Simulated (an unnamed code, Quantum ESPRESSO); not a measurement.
# Mode couplings of HfMo in the B2 ordering in a second program, part 3 of 7

Each step names its level of theory.

So far, highest frequency, solved or plainly interpolated (cm⁻¹): step 4 (phonons and couplings with ph.x: Fermi–Dirac smearing of …) 175. The relaxed cell has a = 3.324 Å (conventional setting).

The structure was built from a prototype and need not be the compound's stable phase.

## Step 5: Ground state with pw.x

Level of this step: DFT PBE, scalar-relativistic, plane waves, GBRV ultrasoft pseudopotentials (Quantum ESPRESSO).

ph.x needs a tightly converged ground state on the same k mesh; the cell is that of the step before.

Contents of pw.in:

```
&control
   calculation = 'scf'
   prefix = 'x'
   outdir = './tmp'
   pseudo_dir = './pseudo'
   tprnfor = .true.
   tstress = .true.
/
&system
   ibrav = 1
   celldm(1) = 6.28142559
   nat = 2
   ntyp = 2
   ecutwfc = 35.0
   ecutrho = 280.0
   occupations = 'smearing'
   smearing = 'fd'
   degauss = 0.00734986
   nbnd = 23
/
&electrons
   conv_thr = 1.0d-11
   mixing_beta = 0.5
/
ATOMIC_SPECIES
 Hf    178.4900  Hf.upf
 Mo     95.9500  Mo.upf
ATOMIC_POSITIONS crystal
 Hf     0.000000000   0.000000000   0.000000000
 Mo     0.500000000   0.500000000   0.500000000
K_POINTS automatic
 6 6 6 0 0 0
```

Run with:

```
OMP_NUM_THREADS=1 mpirun -n 4 pw.x -nk 4 -in pw.in > pw.x.log
```

Log:

```text
[banner, memory and clock lines left out]
Program PWSCF v.7.5

     G-vector sticks info

     bravais-lattice index     =            1
     lattice parameter (alat)  =       6.2814  a.u.
     unit-cell volume          =     247.8419 (a.u.)^3
     number of atoms/cell      =            2
     number of atomic types    =            2
     number of electrons       =        26.00
     number of Kohn-Sham states=           23
     kinetic-energy cutoff     =      35.0000  Ry
     charge density cutoff     =     280.0000  Ry
     scf convergence threshold =      1.0E-11
     mixing beta               =       0.5000
     number of iterations used =            8  plain     mixing
     Exchange-correlation= SLA  PW   PBE  PBE
                           (   1   4   3   4   0   0   0)

     celldm(1)=   6.281426  celldm(2)=   0.000000  celldm(3)=   0.000000
     celldm(4)=   0.000000  celldm(5)=   0.000000  celldm(6)=   0.000000

     crystal axes: (cart. coord. in units of alat)
               a(1) = (   1.000000   0.000000   0.000000 )
               a(2) = (   0.000000   1.000000   0.000000 )
               a(3) = (   0.000000   0.000000   1.000000 )

     reciprocal axes: (cart. coord. in units 2 pi/alat)
               b(1) = (  1.000000  0.000000  0.000000 )
               b(2) = (  0.000000  1.000000  0.000000 )
               b(3) = (  0.000000  0.000000  1.000000 )

     PseudoPot. # 1 for Hf read from file:
     ./pseudo/Hf.upf
     Pseudo is Ultrasoft + core correction, Zval = 12.0
     Using radial grid of  921 points,  8 beta functions with:
                l(1) =   0
                l(2) =   0
                l(3) =   0
                l(4) =   1
                l(5) =   1
                l(6) =   2
                l(7) =   2
                l(8) =   3
     Q(r) pseudized with  6 coefficients,  rinner =    1.200   1.200   1.200
                                                       1.200   1.200   1.200
                                                       1.200

     PseudoPot. # 2 for Mo read from file:
     ./pseudo/Mo.upf
     Pseudo is Ultrasoft + core correction, Zval = 14.0
     Using radial grid of  889 points,  6 beta functions with:
                l(1) =   0
                l(2) =   0
                l(3) =   1
                l(4) =   1
                l(5) =   2
                l(6) =   2
     Q(r) pseudized with  6 coefficients,  rinner =    1.000   1.000   1.000
                                                       1.000   1.000

     atomic species   valence    mass     pseudopotential
     Hf               12.00   178.49000     Hf( 1.00)
     Mo               14.00    95.95000     Mo( 1.00)

     48 Sym. Ops., with inversion, found

   Cartesian axes

     site n.     atom                  positions (alat units)
         1        Hf     tau(   1) = (   0.0000000   0.0000000   0.0000000  )
         2        Mo     tau(   2) = (   0.5000000   0.5000000   0.5000000  )

     number of k points=    20  Fermi-Dirac smearing, width (Ry)=  0.0073
                       cart. coord. in units 2pi/alat
        k(    1) = (   0.0000000   0.0000000   0.0000000), wk =   0.0092593
        k(    2) = (   0.0000000   0.0000000   0.1666667), wk =   0.0555556
        k(    3) = (   0.0000000   0.0000000   0.3333333), wk =   0.0555556
        k(    4) = (   0.0000000   0.0000000  -0.5000000), wk =   0.0277778
        k(    5) = (   0.0000000   0.1666667   0.1666667), wk =   0.1111111
        k(    6) = (   0.0000000   0.1666667   0.3333333), wk =   0.2222222
        k(    7) = (   0.0000000   0.1666667  -0.5000000), wk =   0.1111111
        k(    8) = (   0.0000000   0.3333333   0.3333333), wk =   0.1111111
        k(    9) = (   0.0000000   0.3333333  -0.5000000), wk =   0.1111111
        k(   10) = (   0.0000000  -0.5000000  -0.5000000), wk =   0.0277778
        k(   11) = (   0.1666667   0.1666667   0.1666667), wk =   0.0740741
        k(   12) = (   0.1666667   0.1666667   0.3333333), wk =   0.2222222
        k(   13) = (   0.1666667   0.1666667  -0.5000000), wk =   0.1111111
        k(   14) = (   0.1666667   0.3333333   0.3333333), wk =   0.2222222
        k(   15) = (   0.1666667   0.3333333  -0.5000000), wk =   0.2222222
        k(   16) = (   0.1666667  -0.5000000  -0.5000000), wk =   0.0555556
        k(   17) = (   0.3333333   0.3333333   0.3333333), wk =   0.0740741
        k(   18) = (   0.3333333   0.3333333  -0.5000000), wk =   0.1111111
        k(   19) = (   0.3333333  -0.5000000  -0.5000000), wk =   0.0555556
        k(   20) = (  -0.5000000  -0.5000000  -0.5000000), wk =   0.0092593

     Dense  grid:    19549 G-vectors     FFT dimensions: (  36,  36,  36)

     Smooth grid:     6931 G-vectors     FFT dimensions: (  24,  24,  24)

     Check: negative core charge=   -0.000002

     Initial potential from superposition of free atoms

     starting charge      23.9989, renormalised to      26.0000

     negative rho (up, down):  1.163E-01 0.000E+00
     Starting wfcs are   26 randomized atomic wfcs

     Self-consistent Calculation

     iteration #  1     ecut=    35.00 Ry     beta= 0.50
     Davidson diagonalization with overlap
     ethr =  1.00E-02,  avg # of iterations =  4.3

     negative rho (up, down):  1.105E-01 0.000E+00

     total energy              =    -297.99004414 Ry
     estimated scf accuracy    <       1.64480830 Ry

     iteration #  2     ecut=    35.00 Ry     beta= 0.50
     Davidson diagonalization with overlap
     ethr =  6.33E-03,  avg # of iterations =  2.0

     negative rho (up, down):  1.109E-01 0.000E+00

     total energy              =    -298.05395623 Ry
     estimated scf accuracy    <       0.89444032 Ry

     iteration #  3     ecut=    35.00 Ry     beta= 0.50
     Davidson diagonalization with overlap
     ethr =  3.44E-03,  avg # of iterations =  1.6

     negative rho (up, down):  1.108E-01 0.000E+00

     total energy              =    -298.24687224 Ry
     estimated scf accuracy    <       0.36038674 Ry

     iteration #  4     ecut=    35.00 Ry     beta= 0.50
     Davidson diagonalization with overlap
     ethr =  1.39E-03,  avg # of iterations =  1.4

     negative rho (up, down):  1.117E-01 0.000E+00

     total energy              =    -298.29814350 Ry
     estimated scf accuracy    <       0.00316526 Ry

     iteration #  5     ecut=    35.00 Ry     beta= 0.50
     Davidson diagonalization with overlap
     ethr =  1.22E-05,  avg # of iterations =  3.9

     negative rho (up, down):  1.119E-01 0.000E+00

     total energy              =    -298.29905773 Ry
[...]
Davidson diagonalization with overlap
     ethr =  5.42E-08,  avg # of iterations =  2.5

     negative rho (up, down):  1.118E-01 0.000E+00

     total energy              =    -298.29926544 Ry
     estimated scf accuracy    <       0.00000200 Ry

     iteration #  8     ecut=    35.00 Ry     beta= 0.50
     Davidson diagonalization with overlap
     ethr =  7.70E-09,  avg # of iterations =  1.6

     negative rho (up, down):  1.118E-01 0.000E+00

     total energy              =    -298.29926530 Ry
     estimated scf accuracy    <       0.00000053 Ry

     iteration #  9     ecut=    35.00 Ry     beta= 0.50
     Davidson diagonalization with overlap
     ethr =  2.04E-09,  avg # of iterations =  2.4

     negative rho (up, down):  1.118E-01 0.000E+00

     total energy              =    -298.29926541 Ry
     estimated scf accuracy    <       0.00000002 Ry

     iteration # 10     ecut=    35.00 Ry     beta= 0.50
     Davidson diagonalization with overlap
     ethr =  9.29E-11,  avg # of iterations =  1.9

     negative rho (up, down):  1.118E-01 0.000E+00

     total energy              =    -298.29926542 Ry
     estimated scf accuracy    <          2.9E-10 Ry

     iteration # 11     ecut=    35.00 Ry     beta= 0.50
     Davidson diagonalization with overlap
     ethr =  1.10E-12,  avg # of iterations =  3.1

     negative rho (up, down):  1.118E-01 0.000E+00

     total energy              =    -298.29926542 Ry
     estimated scf accuracy    <          5.1E-10 Ry

     iteration # 12     ecut=    35.00 Ry     beta= 0.50
     Davidson diagonalization with overlap
     ethr =  1.10E-12,  avg # of iterations =  1.7

     negative rho (up, down):  1.118E-01 0.000E+00

     total energy              =    -298.29926542 Ry
     estimated scf accuracy    <          1.2E-11 Ry

     iteration # 13     ecut=    35.00 Ry     beta= 0.50
     Davidson diagonalization with overlap
     ethr =  1.00E-13,  avg # of iterations =  1.6

     negative rho (up, down):  1.118E-01 0.000E+00

     End of self-consistent calculation

          k = 0.0000 0.0000 0.0000 (   847 PWs)   bands (ev):

   -43.4845 -42.6181 -16.7087 -16.7087 -16.7087 -12.0287 -12.0287 -12.0287
    10.7032  13.9216  13.9216  17.7938  17.7938  17.7938  21.1433  21.1433
    24.1478  24.1478  24.1478  26.2532  26.2532  26.2532  32.1073

          k = 0.0000 0.0000 0.1667 (   860 PWs)   bands (ev):

   -43.4772 -42.6207 -16.7411 -16.6994 -16.6994 -12.1142 -12.0342 -12.0342
    11.2738  14.2194  14.3400  17.7145  17.7145  18.0009  20.3389  21.3815
    22.2921  22.2921  23.6741  24.8996  28.7137  28.7137  32.7467

          k = 0.0000 0.0000 0.3333 (   868 PWs)   bands (ev):

   -43.4623 -42.6259 -16.8049 -16.6806 -16.6806 -12.2815 -12.0450 -12.0450
    12.7597  15.0326  15.0668  17.6402  17.6402  18.5188  18.6468  20.4712
    20.4712  21.3460  22.6704  23.6655  32.2840  32.2840  33.2942

          k = 0.0000 0.0000-0.5000 (   852 PWs)   bands (ev):

   -43.4547 -42.6287 -16.8364 -16.6712 -16.6712 -12.3627 -12.0501 -12.0501
    14.2573  14.6842  15.9386  17.4110  17.6705  17.6705  18.8747  19.7442
    19.7442  20.8854  22.0914  23.9356  32.0459  32.0860  34.2957

          k = 0.0000 0.1667 0.1667 (   859 PWs)   bands (ev):

   -43.4709 -42.6220 -16.7502 -16.7228 -16.6914 -12.1358 -12.0848 -12.0362
    11.7819  14.4899  14.7396  17.2565  17.4897  18.3856  20.4953  20.9165
    21.1487  21.2362  24.1899  26.0487  27.8956  29.5909  32.6244

          k = 0.0000 0.1667 0.3333 (   860 PWs)   bands (ev):

   -43.4582 -42.6246 -16.8121 -16.7256 -16.6752 -12.2631 -12.0988 -12.0402
    13.0429  14.9152  15.6114  16.9898  17.2049  18.0522  19.4608  20.0190
    20.9943  21.4867  23.6017  24.4832  29.9088  32.2125  32.5465

          k = 0.0000 0.1667-0.5000 (   864 PWs)   bands (ev):

   -43.4518 -42.6260 -16.8461 -16.7236 -16.6671 -12.3318 -12.0993 -12.0423
    14.1893  14.6221  16.1675  17.0059  17.1067  17.4759  19.1295  19.8800
    21.1839  21.5261  22.8331  24.0677  30.4661  31.5925  32.9280

          k = 0.0000 0.3333 0.3333 (   874 PWs)   bands (ev):

   -43.4501 -42.6220 -16.8339 -16.8069 -16.6643 -12.2409 -12.1907 -12.0317
    13.4870  14.4727  16.3398  16.9312  16.9620  17.5145  19.6993  20.8832
    21.1965  22.4126  24.4299  24.7906  28.6140  30.9475  31.5963

          k = 0.0000 0.3333-0.5000 (   866 PWs)   bands (ev):

[...]
21.1850  23.5948  24.0470  24.1519  28.5756  30.2921  31.4168

          k = 0.0000-0.5000-0.5000 (   872 PWs)   bands (ev):

[...]
21.7413  23.9687  24.5936  24.5936  27.9854  29.2915  29.2915

          k = 0.1667 0.1667 0.1667 (   868 PWs)   bands (ev):

[...]
20.9012  22.4109  22.4109  27.8733  28.3863  28.3863  33.2106

          k = 0.1667 0.1667 0.3333 (   867 PWs)   bands (ev):

[...]
21.0383  21.7495  22.8429  26.1144  29.0129  31.3709  32.4371

          k = 0.1667 0.1667-0.5000 (   882 PWs)   bands (ev):

[...]
20.5466  23.0105  23.1445  24.5584  29.7526  31.2089  32.4765

          k = 0.1667 0.3333 0.3333 (   872 PWs)   bands (ev):

[...]
21.2012  23.0262  23.2760  26.8868  27.9971  31.1011  31.4531

          k = 0.1667 0.3333-0.5000 (   864 PWs)   bands (ev):

[...]
21.2976  23.5699  24.6969  25.4363  28.2667  30.0336  30.8237

          k = 0.1667-0.5000-0.5000 (   860 PWs)   bands (ev):

[...]
22.1035  24.0186  25.5266  25.5266  27.3832  29.2645  30.0010

          k = 0.3333 0.3333 0.3333 (   862 PWs)   bands (ev):

   -43.4407 -42.6152 -16.8016 -16.7900 -16.7900 -12.2305 -12.2305 -12.2084
    15.0465  15.7168  16.0161  16.0161  16.5877  16.5877  20.7209  20.7209
    22.5494  22.5494  24.6954  27.4188  29.0842  29.0842  29.7999

          k = 0.3333 0.3333-0.5000 (   876 PWs)   bands (ev):

   -43.4376 -42.6130 -16.8362 -16.7949 -16.7751 -12.2854 -12.2443 -12.2082
    15.0470  15.5004  15.9970  16.3717  16.6494  17.3050  20.3160  20.5517
    22.4967  23.6400  26.3046  26.3784  27.9848  28.0584  30.4717

          k = 0.3333-0.5000-0.5000 (   884 PWs)   bands (ev):

   -43.4348 -42.6104 -16.8264 -16.8264 -16.7712 -12.2907 -12.2907 -12.2376
    15.2884  15.8020  15.8744  15.8744  17.4695  17.4695  20.1533  20.3911
    23.1693  24.1201  26.2228  26.8590  27.3168  27.3168  30.5401

          k =-0.5000-0.5000-0.5000 (   912 PWs)   bands (ev):

   -43.4321 -42.6078 -16.8096 -16.8096 -16.8096 -12.3084 -12.3084 -12.3084
    16.0162  16.0162  16.0162  16.8241  16.8241  16.8241  20.1791  20.1791
    24.1718  24.1718  25.6798  25.7359  28.4436  28.4436  28.4436

     the Fermi energy is    17.3980 ev

!    total energy              =    -298.29926542 Ry
     estimated scf accuracy    <          1.1E-12 Ry
     smearing contrib. (-TS)   =      -0.00764293 Ry
     internal energy E=F+TS    =    -298.29162248 Ry

     The total energy is F=E-TS. E is the sum of the following terms:
     one-electron contribution =     -39.51460537 Ry
     hartree contribution      =      32.86663632 Ry
     xc contribution           =     -95.17047847 Ry
     ewald contribution        =    -196.47317496 Ry

     convergence has been achieved in  13 iterations

     negative rho (up, down):  1.118E-01 0.000E+00

     Forces acting on atoms (cartesian axes, Ry/au):

     atom    1 type  1   force =     0.00000000    0.00000000    0.00000000
     atom    2 type  2   force =     0.00000000    0.00000000    0.00000000

     Total force =     0.000000     Total SCF correction =     0.000000

     Computing stress (Cartesian axis) and pressure

     negative rho (up, down):  1.118E-01 0.000E+00
          total   stress  (Ry/bohr**3)                   (kbar)     P=       -5.68
  -0.00003863   0.00000000   0.00000000           -5.68        0.00        0.00
   0.00000000  -0.00003863   0.00000000            0.00       -5.68        0.00
   0.00000000   0.00000000  -0.00003863            0.00        0.00       -5.68

     XML data file, charge density, pseudopotentials, collected wavefunctions
```

Numbers from this step:

* pressure: -0.568 GPa

With these potentials, mesh and smearing the cell is at -0.57 GPa.

[end of part 3 of 7]

[Logs are printed without paths, hosts, clocks, repeated set-up lines and the standing remarks that a program may print on its own settings, such as how far it seeks lower states.]

[Hosts, paths, dates, database ids (printed as entryN), source tags and the programs' standing remarks are cut or masked in the printed files.]
